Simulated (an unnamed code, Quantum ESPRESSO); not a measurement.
# Ir(100), 5 layers against a metal electrode, part 4 of 5

How does the Fermi level of Ir(100), 5 layers move as charge is added against a counter-electrode?

Quantum ESPRESSO 7.5; plane-wave DFT, PBE, GBRV ultrasoft pseudopotentials; geometry by the unnamed code with PAW datasets.

So far. Step 8 (SCF with pw.x: charge 0.0442 e): The electrode's potential over the Fermi level goes from 7.408 to 9.287 eV, the far face's from 5.529 to 5.532 eV. Step 8 (SCF with pw.x: charge 0.0442 e): Gauss's law asks for a slope of 180.95 q/A = 1.085 eV/Å in the gap; the run gives 1.086.

**10. Ground state: constant Fermi level -4.5 eV**

GC-SCF turns the question round: the Fermi level is set (gcscf_mu, against the electrode) and the charge is found.

mu0.in

```
&control
  prefix = 'mu0'
  outdir = './out'
  pseudo_dir = './pseudo'
  calculation = 'scf'
  tprnfor = .true.
/
&system
  ibrav = 0
  nat = 5
  ntyp = 1
  ecutwfc = 40
  ecutrho = 200
  occupations = 'smearing'
  smearing = 'mv'
  degauss = 0.02
  assume_isolated = 'esm'
  esm_bc = 'bc3'
  lgcscf = .true.
  gcscf_mu = -4.5
  gcscf_conv_thr = 0.001
/
&electrons
  conv_thr = 1e-09
  mixing_beta = 0.2
  electron_maxstep = 160
  mixing_mode = 'TF'
  diagonalization = 'rmm-davidson'
  diago_rmm_conv = .false.
  diago_full_acc = .true.
/
ATOMIC_SPECIES
  Ir  192.2170  ir_pbe_v1.2.uspp.F.UPF
CELL_PARAMETERS angstrom
  2.71529003980000 0.00000000000000 0.00000000000000
  0.00000000000000 2.71529003980000 0.00000000000000
  0.00000000000000 0.00000000000000 22.68000000000000
ATOMIC_POSITIONS crystal
  Ir  0.000000000000 0.000000000000 -0.058823098161
  Ir  0.500000000000 0.500000000000 0.025832986439
  Ir  0.000000000000 0.000000000000 0.110489071139
  Ir  0.500000000000 0.500000000000 0.198019801318
  Ir  -0.000000000000 0.000000000000 0.279281651953
K_POINTS automatic
  10 10 1 0 0 0
```

Launch:

```
> OMP_NUM_THREADS=1 mpirun -n 4 pw.x -nk 4 -in mu0.in > mu0.out
```

Log:

```text
[banner, memory and clock lines left out]
Program PWSCF v.7.5 starts
[citation notice left out]

[...]
Message from routine iosys:
[...]
Message from routine setup:
[...]
bravais-lattice index     =            0
     lattice parameter (alat)  =       5.1312  a.u.
     unit-cell volume          =    1128.4235 (a.u.)^3
     number of atoms/cell      =            5
     number of atomic types    =            1
     number of electrons       =        75.00
     number of Kohn-Sham states=           46
     kinetic-energy cutoff     =      40.0000  Ry
     charge density cutoff     =     200.0000  Ry
     scf convergence threshold =      1.0E-09
     mixing beta               =       0.2000
     number of iterations used =            8  TF        mixing
     Exchange-correlation= SLA  PW   PBE  PBE
                           (   1   4   3   4   0   0   0)

     Effective Screening Medium Method
     Boundary Conditions: Vacuum-Slab-Metal
     total charge in unit cell        =   0.0000
     grid points for fit at edges     =        4

     >>>>> Grand-Canonical SCF is activated <<<<<
     Initial Total Charge  =     0.000000 e
     Target Fermi Energy   =    -4.500000 eV
     Thr. of Fermi Energy  =     0.001000 eV
     Wave-shift of Kerker  =     0.400000 bohr^-1
     Wave-shift of Hartree =     1.500000 bohr^-1
     Mixing Rate of Fermi  =     0.050000

[...]
PseudoPot. # 1 for Ir read from file:
     ./pseudo/ir_pbe_v1.2.uspp.F.UPF
     Pseudo is Ultrasoft + core correction, Zval = 15.0
     Generated by new atomic code, or converted to UPF format
     Using radial grid of  983 points,  7 beta functions with:
                l(1) =   0
                l(2) =   0
                l(3) =   1
                l(4) =   1
                l(5) =   1
                l(6) =   2
                l(7) =   2
     Q(r) pseudized with  8 coefficients,  rinner =    1.400   1.400   1.400
                                                       1.400   1.400

     atomic species   valence    mass     pseudopotential
     Ir               15.00   192.21700     Ir( 1.00)

      8 Sym. Ops. (no inversion) found

[...]
number of k points=    21  Marzari-Vanderbilt smearing, width (Ry)=  0.0200
[...]
Dense  grid:    54101 G-vectors     FFT dimensions: (  24,  24, 200)

     Smooth grid:    38649 G-vectors     FFT dimensions: (  24,  24, 180)

     Initial potential from superposition of free atoms

     starting charge      72.4998, renormalised to      75.0000

     negative rho (up, down):  1.828E+00 0.000E+00
     Starting wfcs are   60 randomized atomic wfcs

     Self-consistent Calculation

     iteration #  1     ecut=    40.00 Ry     beta= 0.20
     Davidson diagonalization with overlap
     ethr =  1.00E-05,  avg # of iterations = 89.0

     negative rho (up, down):  1.712E+00 0.000E+00

     total energy              =    -909.01987361 Ry
     estimated scf accuracy    <       2.75908832 Ry

     total charge of GC-SCF    =       0.02389201 e
     the Fermi energy          =       0.25478637 eV
                        (error :       4.75478637 eV)

     iteration #  2     ecut=    40.00 Ry     beta= 0.20
[...]
negative rho (up, down):  1.635E+00 0.000E+00

[...]
total energy              =    -908.19317658 Ry
     estimated scf accuracy    <       1.32151041 Ry

     total charge of GC-SCF    =       0.02074232 e
     the Fermi energy          =      -5.11620840 eV
                        (error :       0.61620840 eV)

     iteration #  3     ecut=    40.00 Ry     beta= 0.20
     RMM-DIIS diagonalization
     c_bands:  5 eigenvalues not converged
     c_bands:  8 eigenvalues not converged
     c_bands:  3 eigenvalues not converged
     c_bands:  4 eigenvalues not converged
     c_bands:  1 eigenvalues not converged
[...]
negative rho (up, down):  1.588E+00 0.000E+00

[...]
total energy              =    -908.05922825 Ry
     estimated scf accuracy    <       2.56759403 Ry

     total charge of GC-SCF    =       0.02718810 e
     the Fermi energy          =      -1.67535272 eV
                        (error :       2.82464728 eV)

     iteration #  4     ecut=    40.00 Ry     beta= 0.20
     RMM-DIIS diagonalization
     c_bands:  1 eigenvalues not converged
     c_bands:  3 eigenvalues not converged
     c_bands:  1 eigenvalues not converged
[...]
negative rho (up, down):  1.535E+00 0.000E+00

[...]
total energy              =    -908.72814732 Ry
     estimated scf accuracy    <       0.36629569 Ry

     total charge of GC-SCF    =       0.02350641 e
     the Fermi energy          =      -5.52631160 eV
                        (error :       1.02631160 eV)

     iteration #  5     ecut=    40.00 Ry     beta= 0.20
[...]
negative rho (up, down):  1.526E+00 0.000E+00

[...]
total energy              =    -908.63805728 Ry
     estimated scf accuracy    <       0.33960198 Ry

     total charge of GC-SCF    =       0.00439789 e
     the Fermi energy          =      -5.24619451 eV
                        (error :       0.74619451 eV)

     iteration #  6     ecut=    40.00 Ry     beta= 0.20
     RMM-DIIS diagonalization
     c_bands:  1 eigenvalues not converged
[...]
negative rho (up, down):  1.528E+00 0.000E+00

[...]
total energy              =    -908.67292490 Ry
     estimated scf accuracy    <       0.04116851 Ry

     total charge of GC-SCF    =       0.00606996 e
     the Fermi energy          =      -3.89065848 eV
                        (error :       0.60934152 eV)

[...]
iteration # 35     ecut=    40.00 Ry     beta= 0.20
[...]
c_bands:  1 eigenvalues not converged
[...]
negative rho (up, down):  1.558E+00 0.000E+00

[...]
total energy              =    -908.70375723 Ry
     estimated scf accuracy    <          5.4E-09 Ry

     total charge of GC-SCF    =      -0.01290697 e
     the Fermi energy          =      -4.50106077 eV
                        (error :       0.00106077 eV)

     iteration # 36     ecut=    40.00 Ry     beta= 0.20
     RMM-DIIS diagonalization
     c_bands:  1 eigenvalues not converged
[...]
negative rho (up, down):  1.558E+00 0.000E+00

[...]
total energy              =    -908.70379795 Ry
     estimated scf accuracy    <          2.0E-09 Ry

     total charge of GC-SCF    =      -0.01291727 e
     the Fermi energy          =      -4.50052937 eV
                        (error :       0.00052937 eV)

     iteration # 37     ecut=    40.00 Ry     beta= 0.20
     RMM-DIIS diagonalization
     c_bands:  1 eigenvalues not converged
     c_bands:  1 eigenvalues not converged
[...]
negative rho (up, down):  1.558E+00 0.000E+00

[...]
total energy              =    -908.70394364 Ry
     estimated scf accuracy    <          1.3E-09 Ry

     total charge of GC-SCF    =      -0.01295206 e
     the Fermi energy          =      -4.50049109 eV
                        (error :       0.00049109 eV)

     iteration # 38     ecut=    40.00 Ry     beta= 0.20
     RMM-DIIS diagonalization
     c_bands:  1 eigenvalues not converged
     c_bands:  1 eigenvalues not converged
     c_bands:  1 eigenvalues not converged
     c_bands:  1 eigenvalues not converged
[...]
negative rho (up, down):  1.558E+00 0.000E+00

[...]
End of self-consistent calculation

          k = 0.0000 0.0000 0.0000 (  4831 PWs)   bands (ev):

   -54.4679 -54.2938 -54.0674 -54.0674 -54.0097 -54.0097 -53.9694 -53.8459
   -53.8459 -53.3463 -53.3147 -53.3147 -53.2705 -53.2102 -53.2102 -14.8960
   -13.5604 -12.1735 -11.6178 -11.4772 -11.3516 -10.8807  -9.8107  -8.8148
    -8.4013  -7.9610  -7.9610  -7.1617  -7.1214  -7.1214  -6.5019  -6.1413
    -5.8235  -5.6862  -5.6862  -5.4368  -5.0464  -4.2927  -4.1977  -4.1977
    -3.9799  -3.6349  -3.4922  -3.2860  -3.2860  -2.7958

          k = 0.0000 0.1000 0.0000 (  4831 PWs)   bands (ev):

   -54.4554 -54.3017 -54.1029 -54.0795 -54.0600 -54.0050 -53.9439 -53.8856
   -53.8462 -53.3543 -53.3402 -53.3126 -53.2677 -53.2479 -53.2076 -14.6152
   -13.3171 -11.9586 -11.4198 -11.2641 -11.1428 -10.6812  -9.6787  -8.7683
    -8.2486  -8.0241  -7.8888  -7.7607  -7.1756  -7.1542  -6.5491  -6.1716
    -6.0635  -5.8126  -5.5947  -5.2403  -5.1244  -4.9522  -4.8167  -4.3932
    -3.9145  -3.8654  -3.6412  -3.2084  -2.6995  -1.2301

[...]
the Fermi energy is    -4.5003 ev

!    total energy              =    -908.70420741 Ry
     estimated scf accuracy    <          6.3E-10 Ry

!    total charge of GC-SCF    =      -0.01302657 e
     smearing contrib. (-TS)   =       0.00199965 Ry
     internal energy E=F+TS    =    -908.70620706 Ry

     The total energy is F=E-TS. E is the sum of the following terms:
     one-electron contribution =  -73466.58340978 Ry
     hartree contribution      =   36724.15272419 Ry
     xc contribution           =    -251.79218610 Ry
     ewald contribution        =   36085.51235618 Ry
     pot.stat. contrib. (-muN) =       0.00430846 Ry

     convergence has been achieved in  38 iterations

     negative rho (up, down):  1.558E+00 0.000E+00

     Forces acting on atoms (cartesian axes, Ry/au):

     atom    1 type  1   force =     0.00000000    0.00000000    0.02724762
     atom    2 type  1   force =     0.00000000    0.00000000   -0.03976338
     atom    3 type  1   force =     0.00000000    0.00000000    0.01340979
     atom    4 type  1   force =     0.00000000    0.00000000    0.00010330
     atom    5 type  1   force =     0.00000000    0.00000000   -0.00109166

     Total force =     0.050046     Total SCF correction =     0.000247

[...]
```

Read from the output:

| Quantity | Value |
| --- | --- |
| Fermi energy | -4.500 eV |
| charge found by GC-SCF | -0.01303 e |
| slope of the potential above | -0.3179 eV/Å |
| vacuum line at the upper end of the cell, over the Fermi level | 4.501 eV |

The potential energy, planar mean oscillates, so the rows of the table below give means over windows of 1.93 Å about each position, cut where the curve ends. Its maxima inside the range that stand out by 2 % of the span (Å: eV): -0.3: -3.97, 1.6: -4.36, 3.5: -3.49, 5.4: -5.08, 8.7: 5.21. Its minima: -1.4: -22.4, 0.6: -23.0, 2.5: -23.0, 4.5: -23.0, 6.3: -22.5.

Electrostatic potential energy of an electron; zero at the Fermi level. Potential energy, planar mean against z; means over each step:

| z (Å) | potential energy, planar mean (eV) |
| --- | --- |
| -10.38 | 5.53 |
| -8.45 | 5.53 |
| -6.52 | 5.53 |
| -4.59 | 5.50 |
| -2.66 | 0.460 |
| -0.73 | -13.7 |
| 1.20 | -14.2 |
| 3.13 | -13.5 |
| 5.06 | -14.9 |
| 6.99 | -8.51 |
| 8.92 | 5.08 |
| 10.85 | 4.75 |

Gauss's law asks for a slope of 180.95 q/A = -0.320 eV/Å in the gap; the run gives -0.318.

**11. Self-consistent run: constant Fermi level -6.0 eV**

mu1.in is the input of step 10 with these lines changed:

```diff
@@ -1,3 +1,3 @@
 &control
-  prefix = 'mu0'
+  prefix = 'mu1'
   outdir = './out'
@@ -19,3 +19,3 @@
   lgcscf = .true.
-  gcscf_mu = -4.5
+  gcscf_mu = -6.0
   gcscf_conv_thr = 0.001
```

Launch:

```
> OMP_NUM_THREADS=1 mpirun -n 4 pw.x -nk 4 -in mu1.in > mu1.out
```

Log:

```text
[banner, memory and clock lines left out]
Program PWSCF v.7.5 starts
[...]
Message from routine iosys:
[...]
Message from routine setup:
[...]
number of electrons       =        75.00
     number of Kohn-Sham states=           46
     kinetic-energy cutoff     =      40.0000  Ry
     charge density cutoff     =     200.0000  Ry
[...]
number of k points=    21  Marzari-Vanderbilt smearing, width (Ry)=  0.0200
[...]
Dense  grid:    54101 G-vectors     FFT dimensions: (  24,  24, 200)
[...]
negative rho (up, down):  1.828E+00 0.000E+00
     Starting wfcs are   60 randomized atomic wfcs
[...]
negative rho (up, down):  1.710E+00 0.000E+00
[...]
estimated scf accuracy    <       2.85462254 Ry
[...]
the Fermi energy          =       0.17978637 eV
[...]
negative rho (up, down):  1.653E+00 0.000E+00
[...]
estimated scf accuracy    <       1.55912185 Ry
[...]
the Fermi energy          =      -6.39832280 eV
[...]
negative rho (up, down):  1.597E+00 0.000E+00
[...]
estimated scf accuracy    <       2.88286532 Ry
[...]
the Fermi energy          =      -2.35946406 eV
[...]
negative rho (up, down):  1.539E+00 0.000E+00
[...]
estimated scf accuracy    <       0.48053957 Ry
[...]
the Fermi energy          =      -6.43654856 eV
[...]
negative rho (up, down):  1.523E+00 0.000E+00
[...]
estimated scf accuracy    <       0.53554299 Ry
[...]
the Fermi energy          =      -6.36940250 eV
[...]
negative rho (up, down):  1.525E+00 0.000E+00
[...]
estimated scf accuracy    <       0.04423258 Ry
[...]
the Fermi energy          =      -5.45768701 eV
[...]
negative rho (up, down):  1.533E+00 0.000E+00
[...]
estimated scf accuracy    <       0.01078184 Ry
[...]
the Fermi energy          =      -5.84803026 eV
[...]
negative rho (up, down):  1.565E+00 0.000E+00
[...]
estimated scf accuracy    <       0.00791589 Ry
[...]
the Fermi energy          =      -6.08599679 eV
[...]
negative rho (up, down):  1.568E+00 0.000E+00
[...]
estimated scf accuracy    <       0.00091245 Ry
[...]
the Fermi energy          =      -6.25803014 eV
[...]
negative rho (up, down):  1.567E+00 0.000E+00
[...]
estimated scf accuracy    <       0.00164346 Ry
[...]
the Fermi energy          =      -6.08558959 eV
[...]
negative rho (up, down):  1.570E+00 0.000E+00
[...]
estimated scf accuracy    <       0.00126688 Ry
[...]
the Fermi energy          =      -6.05362625 eV
[...]
negative rho (up, down):  1.570E+00 0.000E+00
[...]
estimated scf accuracy    <       0.00005822 Ry
[...]
the Fermi energy          =      -6.04984704 eV
[...]
negative rho (up, down):  1.569E+00 0.000E+00
[...]
estimated scf accuracy    <       0.00012867 Ry
[...]
the Fermi energy          =      -6.05647274 eV
[...]
negative rho (up, down):  1.567E+00 0.000E+00
[...]
estimated scf accuracy    <       0.00018788 Ry
[...]
the Fermi energy          =      -6.03974783 eV
[...]
negative rho (up, down):  1.566E+00 0.000E+00
[...]
estimated scf accuracy    <       0.00003448 Ry
[...]
the Fermi energy          =      -6.04937700 eV
[...]
negative rho (up, down):  1.564E+00 0.000E+00
[...]
estimated scf accuracy    <       0.00000736 Ry
[...]
the Fermi energy          =      -6.03770086 eV
[...]
negative rho (up, down):  1.563E+00 0.000E+00
[...]
estimated scf accuracy    <       0.00000513 Ry
[...]
the Fermi energy          =      -6.02749972 eV
[...]
negative rho (up, down):  1.563E+00 0.000E+00
[...]
estimated scf accuracy    <       0.00000818 Ry
[...]
the Fermi energy          =      -6.02394218 eV
[...]
negative rho (up, down):  1.562E+00 0.000E+00
[...]
estimated scf accuracy    <       0.00000233 Ry
[...]
the Fermi energy          =      -6.01779157 eV
[...]
negative rho (up, down):  1.562E+00 0.000E+00
[...]
estimated scf accuracy    <       0.00000118 Ry
[...]
the Fermi energy          =      -6.01531532 eV
[...]
negative rho (up, down):  1.561E+00 0.000E+00
[...]
estimated scf accuracy    <       0.00000067 Ry
[...]
the Fermi energy          =      -6.00886593 eV
[...]
negative rho (up, down):  1.561E+00 0.000E+00
[...]
estimated scf accuracy    <       0.00000058 Ry
[...]
the Fermi energy          =      -6.00824903 eV
[...]
negative rho (up, down):  1.560E+00 0.000E+00
[...]
estimated scf accuracy    <       0.00000049 Ry
[...]
the Fermi energy          =      -6.00388711 eV
[...]
negative rho (up, down):  1.560E+00 0.000E+00
[...]
estimated scf accuracy    <       0.00000051 Ry
[...]
the Fermi energy          =      -6.00163843 eV
[...]
negative rho (up, down):  1.559E+00 0.000E+00
[...]
estimated scf accuracy    <       0.00000046 Ry
[...]
the Fermi energy          =      -6.00106964 eV
[...]
negative rho (up, down):  1.559E+00 0.000E+00
[...]
estimated scf accuracy    <       0.00000014 Ry
[...]
the Fermi energy          =      -5.99989677 eV
[...]
negative rho (up, down):  1.559E+00 0.000E+00
[...]
estimated scf accuracy    <       0.00000011 Ry
[...]
the Fermi energy          =      -5.99947587 eV
[...]
negative rho (up, down):  1.559E+00 0.000E+00
[...]
estimated scf accuracy    <       0.00000006 Ry
[...]
the Fermi energy          =      -5.99925286 eV
[...]
negative rho (up, down):  1.559E+00 0.000E+00
[...]
estimated scf accuracy    <       0.00000006 Ry
[...]
the Fermi energy          =      -5.99910800 eV
[...]
negative rho (up, down):  1.558E+00 0.000E+00
[...]
estimated scf accuracy    <       0.00000004 Ry
[...]
the Fermi energy          =      -5.99872466 eV
[...]
negative rho (up, down):  1.558E+00 0.000E+00
[...]
estimated scf accuracy    <       0.00000004 Ry
[...]
the Fermi energy          =      -5.99918893 eV
[...]
negative rho (up, down):  1.558E+00 0.000E+00
[...]
estimated scf accuracy    <       0.00000002 Ry
[...]
the Fermi energy          =      -6.00006695 eV
[...]
negative rho (up, down):  1.558E+00 0.000E+00
[...]
estimated scf accuracy    <          9.8E-09 Ry
[...]
the Fermi energy          =      -6.00068775 eV
[...]
negative rho (up, down):  1.558E+00 0.000E+00
[...]
estimated scf accuracy    <          8.7E-09 Ry
[...]
the Fermi energy          =      -6.00058836 eV
[...]
negative rho (up, down):  1.558E+00 0.000E+00
[...]
estimated scf accuracy    <          3.1E-09 Ry
[...]
the Fermi energy          =      -6.00049311 eV
[...]
negative rho (up, down):  1.558E+00 0.000E+00
[...]
estimated scf accuracy    <          1.6E-09 Ry
[...]
the Fermi energy          =      -6.00040522 eV
[...]
negative rho (up, down):  1.558E+00 0.000E+00
[...]
estimated scf accuracy    <          1.2E-09 Ry
[...]
the Fermi energy          =      -6.00038483 eV
[...]
negative rho (up, down):  1.558E+00 0.000E+00
[...]
estimated scf accuracy    <          1.4E-09 Ry
[...]
the Fermi energy          =      -6.00037288 eV
[...]
negative rho (up, down):  1.558E+00 0.000E+00
[...]
the Fermi energy is    -6.0003 ev
!    total energy              =    -908.70313626 Ry
     estimated scf accuracy    <          5.9E-10 Ry
!    total charge of GC-SCF    =       0.00524519 e
     smearing contrib. (-TS)   =       0.00206634 Ry
     internal energy E=F+TS    =    -908.70520261 Ry
[...]
one-electron contribution =  -73458.32523310 Ry
     hartree contribution      =   36715.89417582 Ry
     xc contribution           =    -251.78418842 Ry
     ewald contribution        =   36085.51235618 Ry
[...]
convergence has been achieved in  39 iterations
     negative rho (up, down):  1.558E+00 0.000E+00
[...]
Total force =     0.050210     Total SCF correction =     0.000627
[...]
```

Numbers from this step:

* Fermi energy: -6.000 eV
* charge found by GC-SCF: 0.005245 e
* vacuum line at the lower end of the cell, over the Fermi level: 5.536 eV
* slope of the potential above: 0.1302 eV/Å
* vacuum line at the upper end of the cell, over the Fermi level: 6.001 eV

Gauss's law asks for a slope of 180.95 q/A = 0.129 eV/Å in the gap; the run gives 0.130.

[end of part 4 of 5]

[Logs are printed without paths, hosts, clocks, repeated set-up lines and the standing remarks that a program may print on its own settings, such as how far it seeks lower states.]

[Hosts, paths, dates, database ids (printed as entryN), source tags and the programs' standing remarks are cut or masked in the printed files.]

[Maps of the electrostatic potential energy from the unnamed code leave out the sawtooth potential of an applied field or a dipole correction, so their vacuum need not be flat; planar profiles and work functions include it.]
